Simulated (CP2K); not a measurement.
# Inner-shell spectrum of 3-cyanopyridine

Wanted: line positions and strengths at the C K edge of 3-cyanopyridine.

Program: CP2K 2026.2. Level of theory: linear-response TDDFT with core-valence separation, all-electron GAPW. Results are calculated unless marked as measured.

## 1. The structure

Bond lengths: N1–C2 1.160 Å, C2–C3 1.428 Å, C3–C4 1.395 Å, C4–C5 1.394 Å, C5–C6 1.386 Å, C6–N7 1.351 Å, C3–C8 1.387 Å, N7–C8 1.355 Å, C4–H9 1.088 Å, C5–H10 1.085 Å, C6–H11 1.087 Å, C8–H12 1.088 Å. Angles: N1–C2–C3 179.9°, C2–C3–C4 121.4°, C2–C3–C8 120.6°, C4–C3–C8 118.0°, C3–C4–C5 119.4°, C3–C4–H9 120.8°, C5–C4–H9 119.8°, C4–C5–C6 118.3°, C4–C5–H10 121.1°, C6–C5–H10 120.6°, C5–C6–N7 123.6°, C5–C6–H11 121.1°, N7–C6–H11 115.3°, C6–N7–C8 116.8°.

## 2. Geometry

The start structure is a rough guess, built from the bonding pattern.

Input file run.inp:

```
&GLOBAL
  PROJECT mol
  RUN_TYPE GEO_OPT
  PRINT_LEVEL LOW
  PREFERRED_DIAG_LIBRARY SCALAPACK
&END GLOBAL
&MOTION
  &GEO_OPT
    OPTIMIZER BFGS
    MAX_ITER 60
    MAX_FORCE 6.0E-4
    MAX_DR 6.0E-3
    RMS_DR 3.0E-3
  &END GEO_OPT
&END MOTION
&FORCE_EVAL
  &DFT
    BASIS_SET_FILE_NAME BASIS_MOLOPT_UZH
    POTENTIAL_FILE_NAME POTENTIAL_UZH
    CHARGE 0
    &MGRID
      CUTOFF 320
      REL_CUTOFF 40
    &END MGRID
    &SCF
      EPS_SCF 1.0E-6
      MAX_SCF 60
    &END SCF
    &XC
      &XC_FUNCTIONAL PBE
      &END XC_FUNCTIONAL
    &END XC
  &END DFT
  &SUBSYS
    &CELL
      ABC 14 14 14
      PERIODIC XYZ
    &END CELL
    &TOPOLOGY
      &CENTER_COORDINATES
      &END CENTER_COORDINATES
    &END TOPOLOGY
    &COORD
      N     3.507700    0.394900   -0.047700
      C     2.360700    0.219300   -0.032900
      C     0.949200    0.006300   -0.014600
      C     0.053000    1.075100    0.016600
      C    -1.316700    0.818800    0.033600
      C    -1.739400   -0.501300    0.018700
      N    -0.896400   -1.557100   -0.011400
      C     0.429900   -1.280000   -0.027400
      H     0.411000    2.102100    0.027800
      H    -2.037900    1.628900    0.057900
      H    -2.796700   -0.752200    0.031000
      H     1.075600   -2.154800   -0.051600
    &END COORD
    &KIND N
      BASIS_SET TZV2P-MOLOPT-PBE-GTH-q5
      POTENTIAL GTH-PBE-q5
    &END KIND
    &KIND C
      BASIS_SET TZV2P-MOLOPT-PBE-GTH-q4
      POTENTIAL GTH-PBE-q4
    &END KIND
    &KIND H
      BASIS_SET TZV2P-MOLOPT-PBE-GTH-q1
      POTENTIAL GTH-PBE-q1
    &END KIND
  &END SUBSYS
&END FORCE_EVAL
```

Started as:

```sh
> OMP_NUM_THREADS=2 cp2k.psmp -i run.inp -o run.out
```

Numbers of over 12 decimals in the logs are rounded to 6 here.

What it wrote:

```text
 [... set-up and first SCF ...]
    20 DIIS/Diag.  0.11E-05    1.5     0.00000054       -56.3509290453 -4.55E-13
  *** SCF run converged in    20 steps ***
  Electronic density on regular grids:        -38.0000000000        0.0000000000
  Core density on regular grids:               37.9999999973       -0.0000000027
  Total charge density on r-space grids:       -0.0000000026
  Total charge density g-space grids:          -0.0000000026
  Overlap energy of the core charge distribution:               8.91772e-06
[...]
Total charge density on r-space grids:       -0.0000000025
  Total charge density g-space grids:          -0.0000000025
  Overlap energy of the core charge distribution:               7.70775e-06
  Self energy of the core charge distribution:               -135.310536
  Core Hamiltonian energy:                                     41.270459
  Hartree energy:                                              54.464826
  Exchange-correlation energy:                                -16.777081
  Total energy:                                               -56.352324
 ENERGY| Total FORCE_EVAL ( QS ) energy [hartree]            -56.352324
```

Elapsed: 7.1 min, on 2 threads of Arm Neoverse V2, shared host; peak memory 1.6 GiB; 12 min of CPU time.

The optimisation converged. Bond lengths (Å): N1–C2 1.167, C2–C3 1.429, C3–C4 1.405, C3–C8 1.411, C4–C5 1.391, C5–C6 1.398, C6–N7 1.346, N7–C8 1.338, C–H 1.089 to 1.092.

## 3. C K edge, PBEh(45%), aug-cc-pVDZ

One atom of each bonding pattern is excited: C2 (bonded to C and N), C3 (bonded to 3 C), C4 (bonded to 2 C and H), C5 (bonded to 2 C and H), C6 (bonded to C, N and H) and C8 (bonded to C, N and H).

Input file run.inp:

```
&GLOBAL
  PROJECT mol
  RUN_TYPE ENERGY
  PRINT_LEVEL LOW
  PREFERRED_DIAG_LIBRARY SCALAPACK
&END GLOBAL
&FORCE_EVAL
  &DFT
    BASIS_SET_FILE_NAME EMSL_BASIS_SETS
    POTENTIAL_FILE_NAME POTENTIAL
    AUTO_BASIS RI_XAS MEDIUM
    CHARGE 0
    &MGRID
      CUTOFF 300
      REL_CUTOFF 50
      NGRIDS 5
    &END MGRID
    &QS
      METHOD GAPW
    &END QS
    &POISSON
      PERIODIC NONE
      PSOLVER WAVELET
    &END POISSON
    &SCF
      SCF_GUESS ATOMIC
      EPS_SCF 1.0E-07
      MAX_SCF 60
    &END SCF
    &XC
      &XC_FUNCTIONAL
        &HYB_GGA_XC_PBEH
          _BETA 0.45
        &END HYB_GGA_XC_PBEH
      &END XC_FUNCTIONAL
      &HF
        FRACTION 0.45
        &MEMORY
          MAX_MEMORY 6000
        &END MEMORY
      &END HF
    &END XC
    &XAS_TDP
      &DONOR_STATES
        DEFINE_EXCITED BY_INDEX
        ATOM_LIST 2 3 4 5 6 8
        STATE_TYPES 1s 1s 1s 1s 1s 1s
        N_SEARCH 8
        LOCALIZE
      &END DONOR_STATES
      TAMM_DANCOFF T
      N_EXCITED 30
      GRID C 150 200
      &KERNEL
        RI_REGION 3
        &XC_FUNCTIONAL
          &HYB_GGA_XC_PBEH
            _BETA 0.45
          &END HYB_GGA_XC_PBEH
        &END XC_FUNCTIONAL
        &EXACT_EXCHANGE
          FRACTION 0.45
        &END EXACT_EXCHANGE
      &END KERNEL
    &END XAS_TDP
    &LOCALIZE
    &END LOCALIZE
  &END DFT
  &SUBSYS
    &CELL
      ABC 15 15 15
      PERIODIC NONE
    &END CELL
    &TOPOLOGY
      &CENTER_COORDINATES
      &END CENTER_COORDINATES
    &END TOPOLOGY
    &COORD
      N     3.506115    0.439099   -0.080547
      C     2.353562    0.257720   -0.050741
      C     0.943872    0.026522   -0.018018
      C     0.031349    1.094964    0.009731
      C    -1.328434    0.801108    0.037789
      C    -1.729194   -0.538571    0.033843
      N    -0.869951   -1.574584    0.006338
      C     0.437183   -1.289955   -0.017783
      H     0.390711    2.122905    0.006500
      H    -2.071390    1.597138    0.060711
      H    -2.789626   -0.799221    0.053422
      H     1.125804   -2.137125   -0.041245
    &END COORD
    &KIND N
      BASIS_SET aug-cc-pVDZ
      POTENTIAL ALL
    &END KIND
    &KIND C
      BASIS_SET aug-cc-pVDZ
      POTENTIAL ALL
    &END KIND
    &KIND H
      BASIS_SET aug-cc-pVDZ
      POTENTIAL ALL
    &END KIND
  &END SUBSYS
&END FORCE_EVAL
```

What it wrote:

```text
[banner, memory and clock lines left out]
 [... set-up lines ...]
 [... banner ...]
 TOTAL NUMBERS AND MAXIMUM NUMBERS
  Total number of            - Atomic kinds:                                   3
                             - Atoms:                                         12
                             - Shell sets:                                    84
                             - Shells:                                        92
                             - Primitive Cartesian functions:                164
                             - Cartesian basis functions:                    236
                             - Spherical basis functions:                    220
  Maximum angular momentum of the orbital basis functions:                     2
 SCF PARAMETERS         Density guess:                                    ATOMIC
                        max_scf:                                              60
                        max_scf_history:                                       0
                        max_diis:                                              4
                        eps_scf:                                        1.00E-07
                        eps_scf_history:                                0.00E+00
                        eps_diis:                                       1.00E-01
                        eps_eigval:                                     1.00E-05
                        level_shift [a.u.]:                             0.000000
                        Mixing method:                           DIRECT_P_MIXING
                        No outer SCF
 Extrapolation method: initial_guess
 Number of electrons:                                                         54
 Number of occupied orbitals:                                                 27
 Number of molecular orbitals:                                                27
 Number of orbital functions:                                                220
 Number of independent orbital functions:                                    220
 SCF WAVEFUNCTION OPTIMIZATION
  Step     Update method      Time    Convergence         Total energy    Change
     1 P_Mix/Diag. 0.40E+00   20.3     2.58267619      -342.5400688439 -3.43E+02
     2 P_Mix/Diag. 0.40E+00    4.5     1.83551901      -341.3177173495  1.22E+00
     3 P_Mix/Diag. 0.40E+00    4.5     0.84153281      -340.7596368304  5.58E-01
     4 P_Mix/Diag. 0.40E+00    4.4     0.50639409      -340.4904708989  2.69E-01
     5 P_Mix/Diag. 0.40E+00    4.3     0.27256196      -340.3533510687  1.37E-01
     6 P_Mix/Diag. 0.40E+00    4.3     0.15420774      -340.2801350211  7.32E-02
     7 P_Mix/Diag. 0.40E+00    4.3     0.09805036      -340.2395800153  4.06E-02
     8 DIIS/Diag.  0.29E-02    4.2     0.09649444      -340.2165106764  2.31E-02
     9 DIIS/Diag.  0.40E-03    4.3     0.00143227      -340.1838325532  3.27E-02
    10 DIIS/Diag.  0.22E-03    4.2     0.00145833      -340.1838328883 -3.35E-07
    11 DIIS/Diag.  0.20E-03    4.3     0.00028003      -340.1838329436 -5.52E-08
    12 DIIS/Diag.  0.11E-03    4.3     0.00021500      -340.1838329667 -2.31E-08
    13 DIIS/Diag.  0.25E-04    4.2     0.00001757      -340.1838329704 -3.79E-09
    14 DIIS/Diag.  0.31E-05    4.2     0.00000363      -340.1838329707 -2.09E-10
    15 DIIS/Diag.  0.16E-05    4.4     0.00000253      -340.1838329707 -7.50E-12
    16 DIIS/Diag.  0.54E-06    4.3     0.00000090      -340.1838329707 -3.64E-12
    17 DIIS/Diag.  0.58E-06    4.3     0.00000107      -340.1838329707 -5.68E-14
    18 DIIS/Diag.  0.58E-06    4.4     0.00000073      -340.1838329707 -1.71E-13
    19 DIIS/Diag.  0.17E-06    4.4     0.00000012      -340.1838329707  0.00E+00
    20 DIIS/Diag.  0.40E-07    4.3     0.00000003      -340.1838329707  5.68E-14
  *** SCF run converged in    20 steps ***
  Electronic density on regular grids:        -39.1071340590       14.8928659410
  Core density on regular grids:               54.0000000000       -0.0000000000
  Hard and soft densities (Lebedev):         -292.6086809948     -277.7158145873
  Total Rho_soft + Rho1_hard - Rho1_soft      -54.0000004666
  Total charge density (r-space):              -0.0000004666
  Total Rho_soft + Rho0_soft (g-space):        -0.0000005369
  Overlap energy of the core charge distribution:               3.06631e-05
  Self energy of the core charge distribution:               -275.917529
  Core Hamiltonian energy:                                    -57.318408
  Hartree energy:                                             106.979650
  Exchange-correlation energy:                                -10.328940
  Hartree-Fock Exchange energy:                               -20.529922
  GAPW| Exc from hard and soft atomic rho1:                   -16.501432
  GAPW| local Eh = 1 center integrals:                        -66.567283
  Total energy:                                              -340.183833
  !===========================================================================!
  !                              XAS TDP                                      !
  !    Starting TDDFPT driven X-rays absorption spectroscopy calculations     !
  !===========================================================================!
  # Create and initialize the XAS_TDP environment
 LOCALIZE| The spread relative to a set of orbitals is computed
[...]
# Diagonalize localized MOs wrt the KS matrix in the subspace of each excited
    atom for better donor state identification.
  # Assign the relevant subset of the    8  lowest energy MOs to excited atoms
                    Associated    Associated        Distance to   MO spread (Ang^2)
  Spin  MO index    atom index     atom kind    MO center (Ang)   -w_i ln(|z_ij|^2)
     1         3             8             C          5.852E-05           2.757E-02
     1         4             3             C          6.345E-05           2.758E-02
     1         5             6             C          6.238E-05           2.757E-02
     1         6             4             C          1.846E-05           2.757E-02
     1         7             2             C          1.624E-05           2.759E-02
     1         8             5             C          1.410E-05           2.757E-02
  # Integrating the xc kernel on the atomic grids ...
      Excited atom, natoms in RI_REGION:
                 2                    7
                 3                   10
                 4                    9
                 5                    9
                 6                    8
                 8                    8
  # Computing the RI 3-center Coulomb integrals ...
  # Computing the RI 3-center Exchange integrals for batch    1(/   3) of 2 atoms of kind: C
  # Start of calculations for donor state of type 1s for atom   5 of kind C
    The following localized MO(s) have been associated with the donor state(s)
    based on the overlap with the components of a minimal STO basis:
                                             Spin   MO index     overlap(sum)
                                                1          8          0.97929
    The next best overlap for spin 1 is 0.00000 for MO with index    1
    Mulliken population analysis retricted to the associated MO(s) yields:
                                                  Spin  MO index     charge
                                                     1         8      0.978
    Calculations done:
    First singlet XAS excitation energy (eV):                281.423569
  # Start of calculations for donor state of type 1s for atom   8 of kind C
    The following localized MO(s) have been associated with the donor state(s)
    based on the overlap with the components of a minimal STO basis:
                                             Spin   MO index     overlap(sum)
                                                1          3          0.98029
    The next best overlap for spin 1 is 0.00000 for MO with index    1
    Mulliken population analysis retricted to the associated MO(s) yields:
                                                  Spin  MO index     charge
                                                     1         3      0.979
    Calculations done:
    First singlet XAS excitation energy (eV):                281.593518
  # Computing the RI 3-center Exchange integrals for batch    2(/   3) of 2 atoms of kind: C
  # Start of calculations for donor state of type 1s for atom   4 of kind C
    The following localized MO(s) have been associated with the donor state(s)
    based on the overlap with the components of a minimal STO basis:
                                             Spin   MO index     overlap(sum)
                                                1          6          0.97271
    The next best overlap for spin 1 is 0.00000 for MO with index    1
    Mulliken population analysis retricted to the associated MO(s) yields:
                                                  Spin  MO index     charge
                                                     1         6      0.971
    Calculations done:
    First singlet XAS excitation energy (eV):                281.039609
  # Start of calculations for donor state of type 1s for atom   6 of kind C
    The following localized MO(s) have been associated with the donor state(s)
    based on the overlap with the components of a minimal STO basis:
                                             Spin   MO index     overlap(sum)
                                                1          5          0.98462
    The next best overlap for spin 1 is 0.00000 for MO with index    1
    Mulliken population analysis retricted to the associated MO(s) yields:
                                                  Spin  MO index     charge
                                                     1         5      0.984
    Calculations done:
    First singlet XAS excitation energy (eV):                281.429043
  # Computing the RI 3-center Exchange integrals for batch    3(/   3) of 2 atoms of kind: C
  # Start of calculations for donor state of type 1s for atom   2 of kind C
    The following localized MO(s) have been associated with the donor state(s)
    based on the overlap with the components of a minimal STO basis:
                                             Spin   MO index     overlap(sum)
                                                1          7          0.99406
    The next best overlap for spin 1 is 0.00000 for MO with index    1
    Mulliken population analysis retricted to the associated MO(s) yields:
                                                  Spin  MO index     charge
                                                     1         7      0.994
    Calculations done:
    First singlet XAS excitation energy (eV):                282.014667
  # Start of calculations for donor state of type 1s for atom   3 of kind C
    The following localized MO(s) have been associated with the donor state(s)
    based on the overlap with the components of a minimal STO basis:
                                             Spin   MO index     overlap(sum)
                                                1          4          0.98152
    The next best overlap for spin 1 is 0.00000 for MO with index    1
    Mulliken population analysis retricted to the associated MO(s) yields:
                                                  Spin  MO index     charge
                                                     1         4      0.980
    Calculations done:
    First singlet XAS excitation energy (eV):                281.927662
  !===========================================================================!
  !     End of TDDFPT driven X-rays absorption spectroscopy calculations      !
  !===========================================================================!
 ENERGY| Total FORCE_EVAL ( QS ) energy [hartree]           -340.183833
```

It took 2.2 min on 2 threads; peak memory 3 GiB.

220 basis functions. The leading line of an atom is its first one with 35 % of the strongest within 2.5 eV of its lowest line over the strength cut. The first lines with a strength over 0.0015, states within 0.01 eV together:

| atom | energy (eV) | states | strength, one atom |
| --- | --- | --- | --- |
| C2 (bonded to C and N) | 282.01 | 1 | 0.0343 |
|  | 282.47 | 1 | 0.0558 |
|  | 285.46 | 1 | 0.0274 |
|  | 287.26 | 1 | 0.0022 |
|  | 288.08 | 1 | 0.0032 |
|  | 289.81 | 1 | 0.0030 |
|  | 290.64 | 1 | 0.0019 |
| C3 (bonded to 3 C) | 281.93 | 1 | 0.0406 |
|  | 285.98 | 1 | 0.0069 |
|  | 286.69 | 1 | 0.0129 |
|  | 286.87 | 1 | 0.0028 |
|  | 287.02 | 1 | 0.0045 |
|  | 287.28 | 1 | 0.0024 |
|  | 288.43 | 1 | 0.0051 |
| C4 (bonded to 2 C and H) | 281.04 | 1 | 0.0558 |
|  | 285.25 | 1 | 0.0133 |
|  | 286.25 | 1 | 0.0032 |
|  | 286.48 | 1 | 0.0061 |
|  | 286.85 | 1 | 0.0036 |
|  | 287.29 | 1 | 0.0015 |
|  | 288.12 | 1 | 0.0054 |
| C5 (bonded to 2 C and H) | 281.42 | 1 | 0.0506 |
|  | 284.67 | 1 | 0.0127 |
|  | 285.96 | 1 | 0.0021 |
|  | 286.06 | 1 | 0.0017 |
|  | 286.26 | 1 | 0.0085 |
|  | 286.60 | 1 | 0.0017 |
|  | 286.69 | 1 | 0.0018 |
| C6 (bonded to C, N and H) | 281.43 | 1 | 0.0558 |
|  | 285.64 | 1 | 0.0122 |
|  | 286.70 | 1 | 0.0040 |
|  | 287.23 | 1 | 0.0090 |
|  | 287.31 | 1 | 0.0017 |
|  | 287.42 | 1 | 0.0021 |
|  | 288.44 | 2 | 0.0095 |
| C8 (bonded to C, N and H) | 281.59 | 1 | 0.0585 |
|  | 286.01 | 1 | 0.0127 |
|  | 286.69 | 1 | 0.0028 |
|  | 286.81 | 1 | 0.0056 |
|  | 287.42 | 2 | 0.0050 |
|  | 287.89 | 1 | 0.0023 |
|  | 288.61 | 1 | 0.0021 |

On this uncorrected scale the thresholds (GW2X ionisation energy less its shift, from the run below) lie at C2 287.5, C3 287.9, C4 287.6, C5 287.1, C6 287.9 and C8 288.0 eV; lines above them are discretised continuum.

Broadened with Gaussians of full width 0.5 eV, alike atoms added (oscillator strength per eV; rows of zeros left out):

| E (eV) | sum | C2 | C3 | C4 |
| --- | --- | --- | --- | --- |
| 280.50 | 0.004 | 0.000 | 0.000 | 0.004 |
| 280.75 | 0.043 | 0.000 | 0.000 | 0.041 |
| 281.00 | 0.132 | 0.000 | 0.000 | 0.102 |
| 281.25 | 0.236 | 0.000 | 0.000 | 0.064 |
| 281.50 | 0.311 | 0.003 | 0.010 | 0.010 |
| 281.75 | 0.231 | 0.030 | 0.054 | 0.000 |
| 282.00 | 0.169 | 0.073 | 0.072 | 0.000 |
| 282.25 | 0.123 | 0.097 | 0.024 | 0.000 |
| 282.50 | 0.110 | 0.108 | 0.002 | 0.000 |
| 282.75 | 0.044 | 0.043 | 0.000 | 0.000 |
| 283.00 | 0.005 | 0.005 | 0.000 | 0.000 |
| 283.25 | 0.001 | 0.000 | 0.000 | 0.000 |
| 283.50 | 0.002 | 0.000 | 0.000 | 0.001 |
| 283.75 | 0.002 | 0.000 | 0.000 | 0.001 |
| 284.00 | 0.001 | 0.000 | 0.000 | 0.000 |
| 284.25 | 0.005 | 0.001 | 0.000 | 0.000 |
| 284.50 | 0.019 | 0.001 | 0.000 | 0.000 |
| 284.75 | 0.024 | 0.001 | 0.000 | 0.002 |
| 285.00 | 0.025 | 0.005 | 0.000 | 0.012 |
| 285.25 | 0.062 | 0.031 | 0.000 | 0.025 |
| 285.50 | 0.087 | 0.052 | 0.002 | 0.013 |
| 285.75 | 0.068 | 0.022 | 0.009 | 0.002 |
| 286.00 | 0.064 | 0.002 | 0.013 | 0.004 |
| 286.25 | 0.057 | 0.000 | 0.009 | 0.013 |
| 286.50 | 0.066 | 0.001 | 0.018 | 0.017 |
| 286.75 | 0.084 | 0.002 | 0.032 | 0.014 |
| 287.00 | 0.070 | 0.005 | 0.023 | 0.011 |
| 287.25 | 0.067 | 0.007 | 0.012 | 0.008 |
| 287.50 | 0.054 | 0.004 | 0.005 | 0.005 |
| 287.75 | 0.034 | 0.003 | 0.003 | 0.004 |
| 288.00 | 0.037 | 0.006 | 0.005 | 0.010 |
| 288.25 | 0.057 | 0.006 | 0.018 | 0.012 |
| 288.50 | 0.075 | 0.005 | 0.028 | 0.006 |
| 288.75 | 0.071 | 0.004 | 0.022 | 0.008 |
| 289.00 | 0.084 | 0.006 | 0.026 | 0.020 |
| 289.25 | 0.098 | 0.008 | 0.021 | 0.030 |
| 289.50 | 0.103 | 0.010 | 0.016 | 0.021 |
| 289.75 | 0.097 | 0.011 | 0.019 | 0.012 |
| 290.00 | 0.083 | 0.007 | 0.024 | 0.012 |
| 290.25 | 0.073 | 0.003 | 0.017 | 0.009 |

(Part 1 of 3 ends here.)

[Banner, clock and machine lines of the logs are left out without a mark of their own.]

[Logs are printed without paths, hosts, clocks, repeated set-up lines and the standing remarks that a program may print on its own settings, such as how far it seeks lower states.]

[Hosts, paths, dates, database ids (printed as entryN), source tags and the programs' standing remarks are cut or masked in the printed files.]
